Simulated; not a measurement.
## Quasiparticle gap of SnSe2 (1T monolayer)

Aim: the quasiparticle gap of SnSe2 (1T monolayer), starting from PBE.

Program: an electronic-structure code. Level of theory: PBE, then G0W0 on it, plane waves, PAW. Results are calculated unless marked as measured.

**1. Set-up**

The cell holds 3 atoms: 1 Sn and 2 Se. Its edges and angles: a = 3.870 Å, b = 3.870 Å, c = 33.500 Å, α = 90.0°, β = 90.0°, γ = 120.0°. It derives from Se2Sn1. Vacuum lies along c.

The start is a generated structure, not a measured one. At the settings of the band run the largest force is still 0.08 eV/Å. The Coulomb interaction is cut off across the vacuum.

**2. Relaxation**

A relaxation at this level of theory: leftover forces would pass straight into the levels.

This step: DFT, PBE-D3(BJ), plane waves, PAW; PAW set soft_1.

The input, input.yaml:

```yaml
crystal:
  lattice:
    - [3.87, 0.0, 0.0]
    - [-1.935, 3.3515183126, 0.0]
    - [0.0, 0.0, 33.5]
  atoms:
    - { symbol: Sn, position: [0.0, 0.0, 0.5] }
    - { symbol: Se, position: [0.3333333333, 0.6666666667, 0.5471641791] }
    - { symbol: Se, position: [0.6666666667, 0.3333333333, 0.4528358209] }
  periodic: [true, true, false]
kpoints:
  mp_grid: { grid: [6, 6, 1] }
hamiltonian:
  xc: pbe
  dispersion: d3bj
  pseudopotentials: { kind: paw, paw: { folder: soft_1 } }
scf:
  occupations: { method: fermi_dirac, width: 0.02 }
relax:
  f_tol: 0.01
  max_steps: 100
  cell: {}
```

Launch:

```bash
$ dft run input.yaml --threads 3 --pin off --max-ram 92160MiB --backend cuda --events-out ev --progress --plain --runs-dir out --devices 1 --max-vram 13GiB
```

Numbers of over 12 decimals in the logs are rounded to 6 here.

The program printed:

```text
GPUs: using 1 of 1 available (devices: 1).
Engine: dft, x86_64-unknown-linux-gnu
Pseudopotentials: kind: paw
Pseudopotential: Sn, paw, valence charge 14, recommended cutoff 420 eV (normal), soft_1/Sn.paw
Pseudopotential: Se, paw, valence charge 16, recommended cutoff 420 eV (normal), soft_1/Se.paw
Functional definition: PBE
  parameter kappa = 0.804
  parameter beta = 0.066725
  exchange = pbe_x(kappa = kappa, mu = beta*pi^2/3)
  correlation = pbe_c(beta = beta)
device memory: the entry about to start is reckoned to put 3.4 GiB on a device that reports 34.4 GiB free (of which the cap on the GPU budget leaves the run 13.0 GiB)
GPU FFT provider: cuFFT
GPU libraries: cuBLAS 13.8.2, cuFFT 12.4.0, cuSOLVER 12.3.4
Crystal: 3 atoms, lattice volume = 434.508 Å³
Basis set: ecut = 420 eV, 8607 PW (Γ), exchange–correlation on 54×54×450 points (8 copies of the dense FFT grid, shifted against one another)
Bands: 28, of which v1, the nominal top of the filled ones, is band 23 counted from 1 (22 counted from 0)
Symmetry: 12 space group operations
Space group: P-3m1 (ITA 164), of the structure as read, at distance tolerance 7.6e-5 Å
k-points: 7 of 36
Non-local potential: Sn, projectors of the file, l = 0: 2, l = 1: 2, l = 2: 2, l = 3: 1
Non-local potential: Se, projectors of the file, l = 0: 2, l = 1: 2, l = 2: 3, l = 3: 1
PAW form: soft (Blöchl's): semilocal exchange-correlation on the pseudo side does not see the compensation charge
PAW one-centre angular grid: Sn, 590 points (default); XC on 64 Gauss nodes
PAW one-centre angular grid: Se, 590 points (default); XC on 64 Gauss nodes
Initial density: superposition of atomic densities (neutral atoms: chi_scale 0, normalization atom)
Initial wavefunctions: pseudopotential atomic-orbital guess
GPU buffer pool allocated for 164025 grid points (all kernels)
GPU transforms: local potential and band sums: pruned to the plane-wave sphere, on 25×25×225
Functional: x = pbe(κ = 0.804, μ = 0.219515), c = pbe(β = 0.066725)
iter 1 solved again at ethr=2.34e-3 eV; its pass at ethr=3.10e-3 eV (dr2=1.08e0 eV) is discarded
SCF iter   1: F=—  HF=-16964.501082 eV  |F-HF|=—  |Δ(HF+E_count)|=         —  Δρ=1.27e-2  dr2=1.07e0  ethr=2.34e-3  ⟨swp⟩=1.4  Hψ=1624  notcnv=0
preconditioner: auto → Resta (q_TF=auto, 1.877 Å⁻¹)  ε∞=1.3  [insulator: Δε(μ)=1.142 eV  Ē_g=15.529 eV  σ=0.020 eV  W_gap=1.00  n_scr=26 (ndim 8)  ℏωp=9.1 eV  f_vac=0.790  D(μ)=0.00/eV (n_scr^D=0)  ε∞_Penn≈1.3  vacuum switching on, ρ_ref=1.7e-2 e/Å³]
SCF iter   2: F=—  HF=-16964.235151 eV  |F-HF|=—  |Δ(HF+E_count)|=   2.66e-1  Δρ=5.54e-3  dr2=1.62e-1  ethr=2.33e-3  ⟨swp⟩=4.0  Hψ=373  notcnv=0
SCF iter   3: F=—  HF=-16964.215165 eV  |F-HF|=—  |Δ(HF+E_count)|=   2.00e-2  Δρ=2.96e-3  dr2=3.90e-2  ethr=3.52e-4  ⟨swp⟩=3.6  Hψ=395  notcnv=0  defer=6
SCF iter   4: F=—  HF=-16964.211821 eV  |F-HF|=—  |Δ(HF+E_count)|=   3.34e-3  Δρ=8.69e-4  dr2=2.65e-3  ethr=8.49e-5  ⟨swp⟩=3.0  Hψ=324  notcnv=0  defer=6
SCF iter   5: F=—  HF=-16964.212072 eV  |F-HF|=—  |Δ(HF+E_count)|=   2.50e-4  Δρ=1.34e-4  dr2=6.38e-5  ethr=5.77e-6  ⟨swp⟩=3.3  Hψ=355  notcnv=0  defer=6
SCF iter   6: F=—  HF=-16964.212192 eV  |F-HF|=—  |Δ(HF+E_count)|=   1.21e-4  Δρ=4.09e-5  dr2=6.03e-6  ethr=1.39e-7  ⟨swp⟩=3.6  Hψ=404  notcnv=0  defer=6
SCF iter   7: F=—  HF=-16964.212195 eV  |F-HF|=—  |Δ(HF+E_count)|=   3.00e-6  Δρ=1.16e-5  dr2=2.86e-7  ethr=1.31e-8  ⟨swp⟩=3.4  Hψ=330  notcnv=0  defer=6
SCF iter   8: F=-16964.212196 eV  HF=-16964.212196 eV  |F-HF|=2.15e-10  |Δ(HF+E_count)|=   3.80e-7  Δρ=1.49e-6  dr2=1.09e-8  ethr=2.17e-10  ⟨swp⟩=6.9  Hψ=856  notcnv=0
SCF 1 converged in 8 iterations: F = -16964.212196 eV  dr2 = 1.09e-8
  greatest PAW one-centre occupation: 1.000 electrons in one spin orbital (limit 2), on the Se atom at site 2 (counted from 0), in its partial waves of l = 2
relax step   1: F+E_penalty+E_count = -16964.21219576 eV  Δ(F+E_penalty+E_count) = +0.000e0 eV  max|allowed force component| = 4.542e-2 eV/Å  Δτ_max = 0.0000 Å  P = -0.748 N/m  Ω = 434.508 Å³  fix = [c, alpha, beta]  reactions: c -0.000 N/m  (8 SCF iters, dr2 threshold 1.00e-7 eV, accepted)
[...]
relax step   2: F+E_penalty+E_count = -16964.21545362 eV  Δ(F+E_penalty+E_count) = -3.258e-3 eV  max|allowed force component| = 2.028e-1 eV/Å  Δτ_max = 0.0396 Å  P = -0.323 N/m  Ω = 425.324 Å³  energy of the carried Pulay correction = +1.062e-4 eV  fix = [c, alpha, beta]  reactions: c -0.000 N/m  (6 SCF iters, dr2 threshold 3.00e-7 eV, accepted)
[...]
relax step   3: F+E_penalty+E_count = -16964.21964911 eV  Δ(F+E_penalty+E_count) = -4.195e-3 eV  max|allowed force component| = 2.765e-2 eV/Å  Δτ_max = 0.0199 Å  P = -0.144 N/m  Ω = 426.204 Å³  energy of the carried Pulay correction = +9.589e-5 eV  fix = [c, alpha, beta]  reactions: c -0.000 N/m  (5 SCF iters, dr2 threshold 3.00e-7 eV, accepted)
[...]
relax step   4: F+E_penalty+E_count = -16964.21983711 eV  Δ(F+E_penalty+E_count) = -1.880e-4 eV  max|allowed force component| = 4.332e-4 eV/Å  Δτ_max = 0.0017 Å  P = -0.026 N/m  Ω = 425.377 Å³  energy of the carried Pulay correction = +1.055e-4 eV  fix = [c, alpha, beta]  reactions: c -0.000 N/m  (4 SCF iters, dr2 threshold 4.78e-8 eV, accepted)
[...]
relax step   5: F+E_penalty+E_count = -16964.21973081 eV  Δ(F+E_penalty+E_count) = +1.063e-4 eV  max|allowed force component| = 4.341e-4 eV/Å  Δτ_max = 0.0000 Å  P = -0.026 N/m  Ω = 425.377 Å³  fix = [c, alpha, beta]  reactions: c -0.000 N/m  stress off target by 2.58e-2 N/m on what of the cell is left free  SCF on the basis re-selected at this cell (its energy is not comparable with the rows above)  (6 SCF iters)
basis re-selected at this cell: Δ(F+E_penalty+E_count) = +1.063e-4 eV, ΔP = +0.000 N/m vs the last step (what re-selecting the basis moved, of the pressure what is left beyond the Pulay correction that the steps carried, after the strain that the cell walked since its last selection, with what the two solves' SCF thresholds leave and, on support functions, any second-order correction that the steps lacked; it is no m [...]
SCF converged after 6 iterations
Free energy (F): -16964.219731 eV
Harris-Foulkes:  -16964.219731 eV  (|F-HF|=3.27e-11)
Internal energy: -16964.219731 eV  (E = F + TS)
E sigma→0 (E₀):  -16964.219731 eV
Fermi energy:    -5.580944 eV
--- Per-component energies (eV) ---
  E_band       = -1498.825307
  E_kinetic    = 389.212805
  E_local      = -108098.218608  (includes V_loc(G=0)·N_el)
  E_nonlocal   = -563.661066
  E_hartree    = 53868.374535
  E_xc         = -295.030939
  E_vxc        = -259.745434  (∫ρ·V_xc dr)
  E_paw        = -8631.801170  (= ΣΔE_a)
  E_vpaw       = -703.161947  (= ΣTr[D̂ρ^β])
  E_aug_tail   = -0.000471  (compensation charges beyond the density's cutoff)
  E_ewald      = 46367.660798
  E_disp       = -0.755613  (pairwise vdW)
  E_smearing   = -0.000000  (= −TS)
  E_closure    = -0.000000  (closes the sum)
  Σ components = -16964.219731   (vs F -16964.219731, Δ=0.00e0)
--- Forces (eV/Å), atoms counted from 1 ---
  atom   1  Sn     0.00000000     0.00000000     0.00000000
  atom   2  Se    -0.00000000    -0.00000000    -0.00043405
  atom   3  Se    -0.00000000     0.00000000     0.00043405
  max |Σ_I F_I| component: 2.31e-18 eV/Å
--- 2D stress c σ (N/m, compression-positive) ---
       -0.025806       0.000000       0.000000
       -0.000000      -0.025806       0.000000
        0.000000       0.000000      -0.000000
  P = ½ c Tr σ = -0.0258 N/m
--- Band table (eV; the first three rows and the last of 7) ---
  k-point 0: bands = [... 19 lower, -6.4302, -6.4302, -6.0430, -6.0430, -4.3817, -2.8576, -1.3478, -1.3478, ... 1 higher]
  k-point 1: bands = [... 19 lower, -7.2254, -7.0878, -6.9373, -5.9809, -3.7342, -2.1120, -1.0361 (-1.0361°), -0.8102, ... 1 higher]
  k-point 2: bands = [... 19 lower, -8.2314, -7.8640, -6.7286, -6.1903, -4.6769, -1.8000, -0.5928, -0.2721, ... 1 higher]
  k-point 6: bands = [... 19 lower, -9.6012, -9.2337, -6.8416, -6.8416, -4.1754, -0.7481, -0.7481, 0.6120, ... 1 higher]
  ° read free of the cell's end (the report's vacuum.weakly_bound_levels)
--- Relaxed structure (4 steps of the walk, 4 accepted, 1 SCFs on fresh bases) ---
  F+E_penalty+E_count = -16964.21973081 eV   max|allowed force component| = 4.341e-4 eV/Å   (the final SCF, on the basis selected at the relaxed cell)
  cell:  # Å, volume = 425.3766 Å³
    - [3.829121, 0, 0]
    - [-1.914560, 3.316116, 0]
    - [0, 0, 33.5]
  atoms:
    - { symbol: Sn, position: [0, 0, 0.5] }
    - { symbol: Se, position: [0.333333, 0.666667, 0.547704] }
    - { symbol: Se, position: [0.666667, 0.333333, 0.452296] }
```

The job ended after 27 s (1 × NVIDIA H100 80GB HBM3 (shared by 6 runs) with 3 threads of AMD EPYC 7R13 (Zen 3), shared host; peak memory 1 GiB; 53 s of CPU time).

The steps of the relaxation:

```tsv
step	energy less that of the first step (eV)	largest force component (eV/Å)	volume (Å³)
1	0.0000	0.0454	434.51
2	-0.0033	0.2028	425.32
3	-0.0075	0.0276	426.20
4	-0.0076	0.0004	425.38
5*	-0.0075	0.0004	425.38
```

Relaxation steps marked * repeat the geometry before them on a plane-wave basis chosen anew for their cell, so energy and pressure can jump there.

The run keeps the 12 symmetry operations that it works with, so distortions that break them were not tested.

```tsv
cell as run	before	after	change
a (Å)	3.870	3.829	-1.1 %
b (Å)	3.870	3.829	-1.1 %
```

The atoms that moved most (Å, along periodic axes as changes of fractional coordinates times the final cell, across vacuum about the mean position):

```tsv
atom	dx	dy	dz	length
Se2	0.000	0.000	0.018	0.018
Se3	0.000	0.000	-0.018	0.018
```

The relaxed structure:

```xyz
3
Lattice="3.8291 0.0000 0.0000 -1.9146 3.3161 0.0000 0.0000 0.0000 33.5000" Properties=species:S:1:pos:R:3
Sn    0.0000    0.0000   16.7500
Se    0.0000    2.2107   18.3481
Se    1.9146    1.1054   15.1519
```

**3. The PBE band structure**

Levels along a band path, at the cheap level, show where the edges lie and whether the meshes to come will hold them.

This step: DFT, PBE, plane waves, PAW; PAW set soft_1.

The cell differs from the one that the last finished run ended in (c 33.500 → 29.600 Å).

The input, input.yaml:

```yaml
crystal:
  lattice:
    - [3.8291208145, 0.0, 0.0]
    - [-1.9145604073, 3.3161158995, 0.0]
    - [0.0, 0.0, 29.6]
  atoms:
    - { symbol: Sn, position: [0.0, 0.0, 0.5] }
    - { symbol: Se, position: [0.3333333333, 0.6666666667, 0.5539893705] }
    - { symbol: Se, position: [0.6666666667, 0.3333333333, 0.4460106295] }
  periodic: [true, true, false]
kpoints:
  mp_grid: { grid: [6, 6, 1] }
  band_path:
    path:
      - [0, 0, 0]
      - [0.5, 0, 0]
      - [0.3333333333333, 0.3333333333333, 0]
      - [0, 0, 0]
    npoints: 10
hamiltonian:
  xc: pbe
  pseudopotentials: { kind: paw, paw: { folder: soft_1 } }
scf:
  occupations: { method: fermi_dirac, width: 0.02 }
  n_extra_bands: 5
output:
  eigenvalues: true
  forces: true
  stress: true
  write_density: true
  write_potential: true
  elf: true
  volumetric_format: npy
```

The program printed:

```text
[...]
GPUs: using 1 of 1 available (devices: 1).
[...]
GPU FFT provider: cuFFT
GPU libraries: cuBLAS 13.8.2, cuFFT 12.4.0, cuSOLVER 12.3.4
Crystal: 3 atoms, lattice volume = 375.855 Å³
Basis set: ecut = 420 eV, 7323 PW (Γ), exchange–correlation on 54×54×400 points (8 copies of the dense FFT grid, shifted against one another)
Bands: 28, of which v1, the nominal top of the filled ones, is band 23 counted from 1 (22 counted from 0)
Symmetry: 12 space group operations
[...]
k-points: 7 of 36
[...]
GPU buffer pool allocated for 145800 grid points (all kernels)
[...]
SCF iter   8: F=-16963.464118 eV  HF=-16963.464118 eV  |F-HF|=3.54e-9  |Δ(HF+E_count)|=   2.92e-7  Δρ=1.34e-6  dr2=7.17e-9  ethr=2.17e-10  ⟨swp⟩=22.1  Hψ=2030  notcnv=0
SCF 1 converged in 8 iterations: F = -16963.464118 eV  dr2 = 7.17e-9
[...]
NSCF: frozen V_eff on 31 k-points
SCF converged after 8 iterations
Free energy (F): -16963.464118 eV
[...]
Internal energy: -16963.464118 eV  (E = F + TS)
E sigma→0 (E₀):  -16963.464118 eV
Fermi energy:    -5.580858 eV
[...]
--- Forces (eV/Å), atoms counted from 1 ---
  atom   1  Sn     0.00000000     0.00000000     0.00000000
  atom   2  Se    -0.00000000    -0.00000000     0.08050201
  atom   3  Se     0.00000000     0.00000000    -0.08050201
  max |Σ_I F_I| component: 1.16e-18 eV/Å
--- 2D stress c σ (N/m, compression-positive) ---
        0.984532       0.000000       0.000000
        0.000000       0.984532       0.000000
        0.000000       0.000000       0.000000
  P = ½ c Tr σ = 0.9845 N/m
--- Band table (eV; the first three rows and the last of 7) ---
  k-point 0: bands = [... 19 lower, -6.4301, -6.4301, -6.0430, -6.0430, -4.3816, -2.8576, -1.3477, -1.3477, ... 1 higher]
  k-point 1: bands = [... 19 lower, -7.2254, -7.0877, -6.9372, -5.9808, -3.7341, -2.1119, -1.0361 (-1.0361°), -0.8101, ... 1 higher]
  k-point 2: bands = [... 19 lower, -8.2313, -7.8639, -6.7285, -6.1902, -4.6768, -1.7999, -0.5927, -0.2720, ... 1 higher]
  k-point 6: bands = [... 19 lower, -9.6012, -9.2336, -6.8415, -6.8415, -4.1753, -0.7480, -0.7480, 0.6121, ... 1 higher]
  ° read free of the cell's end (the report's vacuum.weakly_bound_levels)
```

Run time: 16 s. Hardware: 1 × NVIDIA H100 80GB HBM3 (shared by 6 runs) with 3 threads; peak memory 1 GiB.

In the SCF lines HF is the Harris–Foulkes energy and dr2 the Hartree energy of the density residual, in eV; the loop may stop once dr2 is under the threshold and the program's other checks hold. Hψ counts applications of the Hamiltonian.

This step gave:

- filled bands: 23
- gap: 0.7749 eV
- valence top at: k = (0.100, 0.000, 0.000)
- conduction bottom at: M
- least direct gap: 1.118 eV
- cell height: 29.60 Å
- thickness between outer atoms: 3.196 Å
- ionisation potential (top face): 5.970 eV
- electron affinity (top face): 5.195 eV

The gap is indirect, with the least direct gap 0.34 eV higher.

Electronic bands along the path, in eV, zero at the top of the highest nominally filled band:

```tsv
point	band 20	band 21	band 22	band 23	band 24	band 25	band 26	band 27
Γ	-0.46	-0.46	-0.07	-0.07	1.59	3.11	4.62	4.62
halfway	-1.90	-1.55	-0.86	-0.10	1.84	4.08	5.46	5.52
M	-2.32	-2.19	-0.75	-0.34	0.77	4.08	5.35	5.62
halfway	-3.05	-2.56	-0.89	-0.71	1.54	5.07	5.23	5.71
K	-3.63	-3.26	-0.87	-0.87	1.79	5.22	5.22	6.58
halfway	-2.78	-1.47	-0.93	-0.50	2.17	4.69	5.05	5.59
Γ	-0.46	-0.46	-0.07	-0.07	1.59	3.11	4.62	4.62
```

Electrostatic potential energy in the ca plane at fractional y = 0.000, with atoms of Sn within 0.2 Å of it. With pseudopotentials it is smooth inside the atoms' cores, unlike the true potential.

Ten even steps from '0' (-25 eV) to '9' (0 eV), each cell a mean:
```
99999999999999999999740483048999999999999999
99999999999999999999861000168999999999999999
99999999999999999998876424678899999999999999
99999999999999999987778777877789999999999999
99999999999999999987678888876789999999999999
99999999999999999987778888877789999999999999
99999999999999999988887666788889999999999999
99999999999999999998874101478899999999999999
99999999999999999999850130058999999999999999
99999999999999999999730796037999999999999999
```
Columns run along c (16.0 Å, from fractional 0.20 to 0.74 of the cell; values clipped at the 3rd and 97th percentile), rows up along a (3.8 Å). Atoms in or near the plane, at fractional coordinates: Sn at (0.50, 0.00).

ELF in the ca plane at fractional y = 0.000, with atoms of Sn within 0.2 Å of it. It is the smooth field of the valence electrons, not physical close to the nuclei.

Ten even steps from '0' (0.00) to '9' (0.73), each cell a mean:
```
00000000000000000001232000232100000000000000
00000000000000000112343222343211000000000000
00000000000000012456764333467654210000000000
00000000000000135899986323689997521000000000
00000000000000147999986213689999741000000000
00000000000000136899986323689998631000000000
00000000000000024678875333578876420000000000
00000000000000001234553333355432100000000000
00000000000000000001333101332100000000000000
00000000000000000001232000232000000000000000
```
Columns run along c (16.0 Å, from fractional 0.20 to 0.74 of the cell), rows up along a (3.8 Å). Atoms in or near the plane, at fractional coordinates: Sn at (0.50, 0.00).

(Part 1 of 2 ends here.)

[Paths, hosts, dates, memory and timing lines, banners, echoed tables and standing remarks are left out of the program output.]

[Logs are printed without paths, hosts, clocks, repeated set-up lines and the standing remarks that a program may print on its own settings, such as how far it seeks lower states.]

[Runs of the session that timed out or met a known fault of the program may be left out.]

[Cells called generated may have been cut or substituted from an entry of the Crystallography Open Database or the Materials Project.]

[Hosts, paths, dates, database ids (printed as entryN), source tags and the programs' standing remarks are cut or masked in the printed files.]
